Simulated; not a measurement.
**Scatterers in a linear Al chain**

Which defect blocks the current most, and in which spin?

Method: DFT LDA, plane waves, PAW; relaxation of a chain's period, in the first sound run; inputs show where later runs differ.

**1. Set-up**

The cell holds 1 atom: 1 Al. Its edges and angles: a = 7.500 Å, b = 7.500 Å, c = 2.251 Å, α = 90.0°, β = 90.0°, γ = 90.0°. Vacuum lies along a and b. The structure's axis is c.

Coordinates:

```cif
data_structure
_symmetry_space_group_name_H-M 'P 1'
_symmetry_Int_Tables_number 1
_cell_length_a 7.5000
_cell_length_b 7.5000
_cell_length_c 2.2506
_cell_angle_alpha 90.000
_cell_angle_beta 90.000
_cell_angle_gamma 90.000
_cell_volume 126.60
loop_
_atom_site_label
_atom_site_type_symbol
_atom_site_fract_x
_atom_site_fract_y
_atom_site_fract_z
_atom_site_occupancy
Al1 Al 0.50000 0.50000 0.00000 1
```

**2. Relaxation of atoms and period**

Band widths follow the bond lengths, so the chain is relaxed first. The atoms and the third cell vector are free; the box across stays fixed as vacuum. Moments are seeded so that a magnetic state can form if it lies lower. A Fermi-Dirac smearing is set since the result may be a metal. The pressure printed is a third of the stress's trace over the whole box, vacuum included; only the stress along the axis is relaxed.

Input file input.yaml:

```yaml
crystal:
  lattice:
    - [7.5, 0.0, 0.0]
    - [0.0, 7.5, 0.0]
    - [0.0, 0.0, 2.2506]
  atoms:
    - { symbol: Al, position: [0.5, 0.5, 0.0], spin: 0.5 }
magnetization:
  spin_polarized: true
kpoints:
  mp_grid: { grid: [1, 1, 36] }
scf:
  occupations: { method: fermi_dirac, width: 0.05 }
hamiltonian:
  xc: lda
relax:
  cell: { fix: [a, b, alpha, beta, gamma] }
  max_steps: 60
```

Launch:

```bash
> dft run input.yaml --threads 4 --pin off --max-ram 8192MiB --backend cpu --events-out ev --progress --plain --runs-dir out
```

Numbers of over 12 decimals in the logs are rounded to 6 here.

Log:

```text
Engine: dft, aarch64-unknown-linux-gnu
Pseudopotentials: kind: paw
Pseudopotential: Al, paw, valence charge 3, recommended cutoff 420 eV (normal), Al.paw
Functional definition: SPW92
  exchange = slater_x
  correlation = pw_c
Crystal: 1 atoms, lattice volume = 126.596 Å³
Basis set: ecut = 420 eV, 2463 PW (Γ)
Bands: 6, of which v1, the nominal top of the filled ones, is band 2 counted from 1 (1 counted from 0)
Symmetry: 16 space group operations
Space group: P4/mmm (ITA 123), of the structure as read, at distance tolerance 5.0e-5 Å
Magnetic group: BNS 123.339 (UNI 999), of the structure as read, at distance tolerance 5.0e-5 Å
k-points: 19 of 36
Non-local potential: Al, projectors of the file, l = 0: 2, l = 1: 2, l = 2: 1
PAW form: soft (Blöchl's): semilocal exchange-correlation on the pseudo side does not see the compensation charge
PAW frozen core: Al, regenerated for the run's functional, and the local potential with it (the file was generated under x = pbe(κ = 0.804, μ = 0.219515), c = pbe(β = 0.066725))
PAW one-centre angular grid: Al, 110 points (default); XC on 64 Gauss nodes
Initial density: superposition of atomic densities (neutral atoms: chi_scale 0, normalization atom)
Starting moments: Σ|m| = 0.5 μB on 1 of 1 site
Initial wavefunctions: pseudopotential atomic-orbital guess
Functional: x = slater, c = lda
SCF iter   1: F=—  HF=-510.851306 eV  |F-HF|=—  |Δ(HF+E_count)|=         —  Δρ=1.12e-2 (↑8.69e-3 ↓1.12e-2)  dr2=7.22e-1  dr2_m=8.68e-3  M=0.243 μB ∫|m|=0.243 μB  β_m=0.30  ethr=3.10e-3  ⟨swp⟩=6.4  Hψ=2672  notcnv=0
preconditioner: auto → none  [insulator: Δε(μ)=0.146 eV  Ē_g=7.823 eV  σ=0.050 eV  W_gap=0.62  n_scr=8 (ndim 8)  ℏωp=5.5 eV  f_vac=0.381  D(μ)=1.19/eV (n_scr^D=8)  ε∞_Penn≈1.5]
SCF iter   2: F=—  HF=-510.658570 eV  |F-HF|=—  |Δ(HF+E_count)|=   1.93e-1  Δρ=6.97e-3 (↑5.18e-3 ↓6.97e-3)  dr2=2.30e-1  dr2_m=5.78e-3  M=0.210 μB ∫|m|=0.210 μB  β_m=0.30  ethr=3.10e-3  ⟨swp⟩=2.4  Hψ=663  notcnv=0  defer=12
SCF iter   3: F=—  HF=-510.579333 eV  |F-HF|=—  |Δ(HF+E_count)|=   7.92e-2  Δρ=2.22e-3 (↑2.22e-3 ↓1.74e-3)  dr2=5.83e-3  dr2_m=3.76e-3  M=0.177 μB ∫|m|=0.177 μB  β_m=0.30  ethr=3.10e-3  ⟨swp⟩=2.2  Hψ=424  notcnv=0  defer=12
SCF iter   4: F=—  HF=-510.582013 eV  |F-HF|=—  |Δ(HF+E_count)|=   2.68e-3  Δρ=1.65e-3 (↑1.31e-3 ↓1.65e-3)  dr2=1.52e-3  dr2_m=2.32e-3  M=0.153 μB ∫|m|=0.153 μB  β_m=0.30  ethr=1.94e-4  ⟨swp⟩=2.3  Hψ=435  notcnv=0  defer=19
SCF iter   5: F=—  HF=-510.584173 eV  |F-HF|=—  |Δ(HF+E_count)|=   2.16e-3  Δρ=1.15e-3 (↑1.15e-3 ↓1.15e-3)  dr2=4.87e-6  dr2_m=1.53e-3  M=0.130 μB ∫|m|=0.131 μB  β_m=0.30  ethr=5.06e-5  ⟨swp⟩=2.1  Hψ=263  notcnv=0  defer=19
SCF iter   6: F=—  HF=-510.586035 eV  |F-HF|=—  |Δ(HF+E_count)|=   1.86e-3  Δρ=9.54e-4 (↑9.49e-4 ↓9.54e-4)  dr2=9.78e-7  dr2_m=1.05e-3  M=0.111 μB ∫|m|=0.111 μB  β_m=0.30  ethr=1.62e-7  ⟨swp⟩=2.1  Hψ=309  notcnv=0  defer=17
SCF iter   7: F=—  HF=-510.587385 eV  |F-HF|=—  |Δ(HF+E_count)|=   1.35e-3  Δρ=7.96e-4 (↑7.95e-4 ↓7.96e-4)  dr2=4.45e-8  dr2_m=7.34e-4  M=0.094 μB ∫|m|=0.094 μB  β_m=0.30  ethr=3.33e-9  ⟨swp⟩=3.2  Hψ=736  notcnv=0
Mixer restart at iter 7: flushing history
spin-set hold released at iteration 7 (site moments contracting): the magnetisation degrees of freedom join the quasi-Newton model from the next iteration; the mixer history was flushed
SCF iter   8: F=—  HF=-510.588380 eV  |F-HF|=—  |Δ(HF+E_count)|=   9.95e-4  Δρ=6.70e-4 (↑6.70e-4 ↓6.69e-4)  dr2=2.09e-8  dr2_m=5.20e-4  M=0.079 μB ∫|m|=0.079 μB  β_m=0.43  ethr=1.48e-9  ⟨swp⟩=5.2  Hψ=575  notcnv=0
SCF iter   9: F=—  HF=-510.590679 eV  |F-HF|=—  |Δ(HF+E_count)|=   2.30e-3  Δρ=2.54e-4 (↑2.54e-4 ↓2.54e-4)  dr2=1.77e-8  dr2_m=7.47e-5  M=0.030 μB ∫|m|=0.031 μB  β_m=0.80  ethr=6.96e-10  ⟨swp⟩=6.6  Hψ=658  notcnv=0
SCF iter  10: F=—  HF=-510.591131 eV  |F-HF|=—  |Δ(HF+E_count)|=   4.53e-4  Δρ=2.34e-5 (↑2.10e-5 ↓2.34e-5)  dr2=1.03e-7  dr2_m=5.63e-7  M=0.002 μB ∫|m|=0.002 μB  β_m=0.88  ethr=5.90e-10  ⟨swp⟩=6.7  Hψ=669  notcnv=0
SCF iter  11: F=—  HF=-510.591135 eV  |F-HF|=—  |Δ(HF+E_count)|=   3.21e-6  Δρ=3.90e-6 (↑3.90e-6 ↓3.30e-6)  dr2=2.80e-8  dr2_m=1.24e-8  M=0.000 μB ∫|m|=0.000 μB  β_m=0.81  ethr=5.90e-10  ⟨swp⟩=1.8  Hψ=714  notcnv=0
SCF iter  12: F=—  HF=-510.591135 eV  |F-HF|=—  |Δ(HF+E_count)|=   5.27e-8  Δρ=8.87e-7 (↑8.36e-7 ↓8.87e-7)  dr2=4.68e-10  dr2_m=8.21e-10  M=0.000 μB ∫|m|=0.000 μB  β_m=0.84  ethr=5.90e-10  ⟨swp⟩=3.7  Hψ=487  notcnv=0
SCF iter  13: F=—  HF=-510.591135 eV  |F-HF|=—  |Δ(HF+E_count)|=   2.98e-9  Δρ=1.82e-7 (↑1.82e-7 ↓1.81e-7)  dr2=2.31e-13  dr2_m=3.82e-11  M=-0.000 μB ∫|m|=0.000 μB  β_m=0.92  ethr=1.56e-11  ⟨swp⟩=3.0  Hψ=443  notcnv=0
SCF iter  14: F=-510.591135 eV  HF=-510.591135 eV  |F-HF|=1.14e-13  |Δ(HF+E_count)|=  2.50e-10  Δρ=6.01e-9 (↑6.01e-9 ↓5.61e-9)  dr2=8.18e-15  dr2_m=3.85e-14  M=-0.000 μB ∫|m|=0.000 μB  ethr=1.00e-12  ⟨swp⟩=2.0  Hψ=381  notcnv=0
WARN: the starting moments were not kept: the SCF closed with an absolute magnetisation of 2.6e-7 μB, where they sum to 0.5 μB in size (1 site). That is at most 0.1 of that sum. Measured as dr2_m measures the in/out step, that magnetisation stands 8.9e-15 eV from none, at or under the dr2_threshold of 1.0e-7 eV: it is no larger than a step whose dr2_m would equal this threshold. The system may hold no moment; this SC [...]
SCF 1 converged in 14 iterations: F = -510.591135 eV  dr2 = 8.18e-15
  greatest PAW one-centre occupation: 0.516 electrons in one spin orbital (limit 2), on the Al atom at site 0 (counted from 0), in its partial waves of l = 0
relax step   1: F+E_penalty+E_count = -510.59113476 eV  Δ(F+E_penalty+E_count) = +0.000e0 eV  max|allowed force component| = 0.000e0 eV/Å  Δτ_max = 0.0000 Å  P = +1.743 GPa  Ω = 126.596 Å³  fix = [a, b, alpha, beta, gamma]  reactions: a +0.206, b +0.206 GPa  (14 SCF iters, dr2 threshold 1.00e-7 eV, accepted)
Crystal: 1 atoms, lattice volume = 131.259 Å³
Basis set: ecut = 420 eV, 2535 PW (Γ)
Initial density: handed on by an earlier stage of this run
Starting moments: Σ|m| = 0.5 μB on 1 of 1 site; this step starts from the density that it was given
Initial wavefunctions: those handed on with the density
iter 1 solved again at ethr=3.64e-4 eV; its pass at ethr=3.10e-3 eV (dr2=1.09e-2 eV) is discarded
SCF iter   1: F=—  HF=-510.688200 eV  |F-HF|=—  |Δ(HF+E_count)|=         —  Δρ=1.15e-3 (↑9.44e-4 ↓1.15e-3)  dr2=1.08e-2  dr2_m=2.20e-5  M=-0.008 μB ∫|m|=0.008 μB  β_m=0.30  ethr=3.64e-4  ⟨swp⟩=1.1  Hψ=2743  notcnv=0
[...]
SCF iter   3: F=—  HF=-510.698208 eV  |F-HF|=—  |Δ(HF+E_count)|=   3.64e-4  Δρ=3.33e-5 (↑3.26e-5 ↓3.33e-5)  dr2=4.09e-6  dr2_m=6.31e-7  M=-0.002 μB ∫|m|=0.002 μB  β_m=0.63  ethr=2.75e-5  ⟨swp⟩=2.2  Hψ=290  notcnv=0
SCF iter   4: F=—  HF=-510.698207 eV  |F-HF|=—  |Δ(HF+E_count)|=   1.29e-6  Δρ=1.65e-5 (↑1.11e-5 ↓1.65e-5)  dr2=4.16e-7  dr2_m=1.41e-7  M=-0.001 μB ∫|m|=0.001 μB  β_m=0.68  ethr=1.36e-7  ⟨swp⟩=2.1  Hψ=294  notcnv=0
iter 5 did not close the SCF: its close was put off for a magnetic moment that had not settled (scf_convergence_deferred on its scf_iter line)
SCF iter   5: F=-510.698208 eV  HF=-510.698207 eV  |F-HF|=1.04e-7  |Δ(HF+E_count)|=   3.01e-7  Δρ=5.47e-6 (↑5.47e-6 ↓5.08e-6)  dr2=4.81e-9  dr2_m=3.29e-8  M=-0.001 μB ∫|m|=0.001 μB  β_m=0.84  ethr=3.33e-9  ⟨swp⟩=4.1  Hψ=526  notcnv=0
iter 6 did not close the SCF: its close was put off for a magnetic moment that had not settled (scf_convergence_deferred on its scf_iter line)
SCF iter   6: F=-510.698208 eV  HF=-510.698208 eV  |F-HF|=3.29e-9  |Δ(HF+E_count)|=   2.22e-7  Δρ=1.52e-6 (↑7.16e-7 ↓1.52e-6)  dr2=1.83e-9  dr2_m=1.26e-9  M=-0.000 μB ∫|m|=0.000 μB  β_m=0.92  ethr=1.60e-10  ⟨swp⟩=1.7  Hψ=696  notcnv=0
iter 7 did not close the SCF: its close was put off for a magnetic moment that had not settled (scf_convergence_deferred on its scf_iter line)
SCF iter   7: F=-510.698208 eV  HF=-510.698208 eV  |F-HF|=5.35e-11  |Δ(HF+E_count)|=   7.64e-9  Δρ=2.02e-7 (↑9.30e-8 ↓2.02e-7)  dr2=4.12e-11  dr2_m=2.20e-11  M=-0.000 μB ∫|m|=0.000 μB  β_m=0.96  ethr=6.11e-11  ⟨swp⟩=1.3  Hψ=645  notcnv=0
SCF iter   8: F=-510.698208 eV  HF=-510.698208 eV  |F-HF|=5.68e-14  |Δ(HF+E_count)|=  1.29e-10  Δρ=1.08e-8 (↑1.08e-8 ↓4.19e-9)  dr2=2.61e-13  dr2_m=3.11e-14  M=-0.000 μB ∫|m|=0.000 μB  ethr=1.37e-12  ⟨swp⟩=1.0  Hψ=638  notcnv=0
the starting moments were not kept: the SCF closed with an absolute magnetisation of 6.7e-7 μB, where they sum to 0.5 μB in size (1 site). That is at most 0.1 of that sum. Measured as dr2_m measures the in/out step, that magnetisation stands 3.0e-14 eV from none, at or under the dr2_threshold of 1.0e-7 eV: it is no larger than a step whose dr2_m would equal this threshold.
SCF 3 converged in 8 iterations: F = -510.698208 eV  dr2 = 2.61e-13
  greatest PAW one-centre occupation: 0.497 electrons in one spin orbital (limit 2), on the Al atom at site 0 (counted from 0), in its partial waves of l = 0
relax step   3: F+E_penalty+E_count = -510.69820765 eV  Δ(F+E_penalty+E_count) = -1.508e-2 eV  max|allowed force component| = 0.000e0 eV/Å  Δτ_max = 0.0000 Å  P = +0.246 GPa  Ω = 133.739 Å³  energy of the carried Pulay correction = -4.975e-4 eV  fix = [a, b, alpha, beta, gamma]  reactions: a +0.202, b +0.202 GPa  (8 SCF iters, dr2 threshold 1.00e-7 eV, accepted)
[...]
relax step   4: F+E_penalty+E_count = -510.69887132 eV  Δ(F+E_penalty+E_count) = -6.637e-4 eV  max|allowed force component| = 0.000e0 eV/Å  Δτ_max = 0.0000 Å  P = +0.137 GPa  Ω = 134.412 Å³  energy of the carried Pulay correction = -5.435e-4 eV  fix = [a, b, alpha, beta, gamma]  reactions: a +0.202, b +0.202 GPa  (7 SCF iters, dr2 threshold 1.00e-7 eV, accepted)
Initial wavefunctions: pseudopotential atomic-orbital guess (no wavefunctions were taken with the density)
iter 1 solved again at ethr=4.09e-7 eV; its pass at ethr=3.10e-3 eV (dr2=1.23e-5 eV) is discarded
SCF iter   1: F=—  HF=-510.699904 eV  |F-HF|=—  |Δ(HF+E_count)|=         —  Δρ=2.40e-5 (↑2.40e-5 ↓2.40e-5)  dr2=2.94e-7  dr2_m=1.78e-13  M=-0.000 μB ∫|m|=0.000 μB  β_m=0.30  ethr=4.09e-7  ⟨swp⟩=3.0  Hψ=3326  notcnv=0
preconditioner: auto → none  [insulator: Δε(μ)=0.170 eV  Ē_g=7.151 eV  σ=0.050 eV  W_gap=0.69  n_scr=8 (ndim 8)  ℏωp=5.5 eV  f_vac=0.475  D(μ)=1.24/eV (n_scr^D=8)  ε∞_Penn≈1.6]
SCF iter   2: F=—  HF=-510.699905 eV  |F-HF|=—  |Δ(HF+E_count)|=   1.67e-6  Δρ=1.68e-5 (↑1.68e-5 ↓1.68e-5)  dr2=1.38e-7  dr2_m=1.28e-13  M=-0.000 μB ∫|m|=0.000 μB  β_m=0.62  ethr=9.80e-9  ⟨swp⟩=1.6  Hψ=252  notcnv=0
SCF iter   3: F=—  HF=-510.699907 eV  |F-HF|=—  |Δ(HF+E_count)|=   1.60e-6  Δρ=8.84e-7 (↑8.84e-7 ↓8.84e-7)  dr2=4.63e-10  dr2_m=1.43e-14  M=-0.000 μB ∫|m|=0.000 μB  β_m=0.65  ethr=4.59e-9  ⟨swp⟩=2.0  Hψ=286  notcnv=0
SCF iter   4: F=-510.699907 eV  HF=-510.699907 eV  |F-HF|=4.21e-12  |Δ(HF+E_count)|=   3.94e-9  Δρ=5.24e-8 (↑5.24e-8 ↓5.08e-8)  dr2=8.63e-12  dr2_m=5.96e-15  M=-0.000 μB ∫|m|=0.000 μB  ethr=1.00e-12  ⟨swp⟩=4.1  Hψ=825  notcnv=0
the starting moments were not kept: the SCF closed with an absolute magnetisation of 3.7e-7 μB, where they sum to 0.5 μB in size (1 site). That is at most 0.1 of that sum. Measured as dr2_m measures the in/out step, that magnetisation stands 9.6e-15 eV from none, at or under the dr2_threshold of 1.0e-11 eV: it is no larger than a step whose dr2_m would equal this threshold.
SCF 5 converged in 4 iterations: F = -510.699907 eV  dr2 = 8.63e-12
relax step   5: F+E_penalty+E_count = -510.69990709 eV  Δ(F+E_penalty+E_count) = -1.036e-3 eV  max|allowed force component| = 0.000e0 eV/Å  Δτ_max = 0.0000 Å  P = +0.147 GPa  Ω = 134.412 Å³  fix = [a, b, alpha, beta, gamma]  reactions: a +0.207, b +0.207 GPa  stress off target by 2.76e-2 GPa on what of the cell is left free  SCF on the basis re-selected at this cell (its energy is not comparable with the rows above)  (4 SCF iters)
basis re-selected at this cell: Δ(F+E_penalty+E_count) = -1.036e-3 eV, ΔP = +0.010 GPa vs the last step (what re-selecting the basis moved, of the pressure what is left beyond the Pulay correction that the steps carried, after the strain that the cell walked since its last selection, with what the two solves' SCF thresholds leave and, on support functions, any second-order correction that the steps lacked; it is no measure of the basis error at this ecutwfc). This SCF's stress stands 2.76e-2 GPa from its target on what of the cell is left free (relax.cell.stress_tol is 5.00e-2 GPa) and its largest allowed force component is 0.00e0 eV/Å (relax.f_tol is 1.00e-2 eV/Å): [rest of the remark cut]
SCF converged after 4 iterations
Magnetization: -0.0000 μB (1.5000 up, 1.5000 down)
Absolute magnetization: 0.0000 μB (∫|ρ↑−ρ↓|, with the PAW one-centre terms)
Spin contamination: 0.0000 ħ² per cell (⟨S²⟩ above its minimum at these occupations)
Per-site moments (μB) at R_I (Å): [(-6.298071457937593e-8, 0.985689)]
Free energy (F): -510.699907 eV
Harris-Foulkes:  -510.699907 eV  (|F-HF|=4.21e-12)
Internal energy: -510.689138 eV  (E = F + TS)
E sigma→0 (E₀):  -510.694523 eV
Entropy (-TS):   -0.010769 eV (-10.769 meV/atom)
Fermi energy:    -2.656019 eV
--- Per-component energies (eV) ---
  E_band       = -17.113427
  E_kinetic    = 19.462765
  E_local      = -75.160213  (includes V_loc(G=0)·N_el)
  E_nonlocal   = 11.880186
  E_hartree    = 28.044537
  E_xc         = -36.270408
  E_vxc        = -25.278657  (∫ρ·V_xc dr)
  E_paw        = -443.371385  (= ΣΔE_a)
  E_vpaw       = -4.106568  (= ΣTr[D̂ρ^β])
  E_aug_tail   = -0.000004  (compensation charges beyond the density's cutoff)
  E_ewald      = -15.330332
  E_core_change = 0.055717  (= ΣΔE_core)
  E_smearing   = -0.010769  (= −TS)
  E_closure    = -0.000000  (closes the sum)
  Σ components = -510.699907   (vs F -510.699907, Δ=0.00e0)
--- Forces (eV/Å), atoms counted from 1 ---
  atom   1  Al    -0.00000000     0.00000000     0.00000000
  max |Σ_I F_I| component: 7.89e-30 eV/Å
--- Stress (GPa, compression-positive) ---
        0.206547       0.000000       0.000000
        0.000000       0.206547       0.000000
        0.000000       0.000000       0.027572
  P = ⅓ Tr σ = 0.1469 GPa (1.469 kbar)
--- Relaxed structure (4 steps of the walk, 4 accepted, 1 SCFs on fresh bases) ---
  F+E_penalty+E_count = -510.69990709 eV   max|allowed force component| = 0.000e0 eV/Å   (the final SCF, on the basis selected at the relaxed cell)
  cell:  # Å, volume = 134.4121 Å³
    - [7.5, 0.0, 0.0]
    - [0.0, 7.5, 0.0]
    - [0.0, 0.0, 2.389548]
  atoms:
    - { symbol: Al, position: [0.500000, 0.500000, 0.0] }
```

It took 5.5 s on 4 threads of Arm Neoverse N1, shared host; peak memory 0.31 GiB; 19 s of CPU time.

The steps of the relaxation:

```csv
step,energy less that of the first step (eV),largest force component (eV/Å),pressure (GPa),volume (Å³)
1,0.0000,0.0000,1.74,126.60
2,-0.0920,0.0000,0.69,131.26
3,-0.1071,0.0000,0.25,133.74
4,-0.1077,0.0000,0.14,134.41
5*,-0.1088,0.0000,0.15,134.41
```

Relaxation steps marked * repeat the geometry before them on a plane-wave basis chosen anew for their cell, so energy and pressure can jump there.

```csv
cell as run,before,after,change
c (Å),2.251,2.390,+6.2 %
```

The relaxed structure:

```cif
data_structure
_symmetry_space_group_name_H-M 'P 1'
_symmetry_Int_Tables_number 1
_cell_length_a 7.5000
_cell_length_b 7.5000
_cell_length_c 2.3895
_cell_angle_alpha 90.000
_cell_angle_beta 90.000
_cell_angle_gamma 90.000
_cell_volume 134.41
loop_
_atom_site_label
_atom_site_type_symbol
_atom_site_fract_x
_atom_site_fract_y
_atom_site_fract_z
_atom_site_occupancy
Al1 Al 0.50000 0.50000 0.00000 1
```

Numbers from this step:

```
energy at zero smearing    : -510.6945 eV
cell length along the wire : 2.390 Å
```

The cell's length comes to 2.390 Å with no moment.

(Continued in part 2 of 4.)

[Logs are printed without paths, hosts, clocks, repeated set-up lines and the standing remarks that a program may print on its own settings, such as how far it seeks lower states.]

[Hosts, paths, dates, database ids (printed as entryN), source tags and the programs' standing remarks are cut or masked in the printed files.]
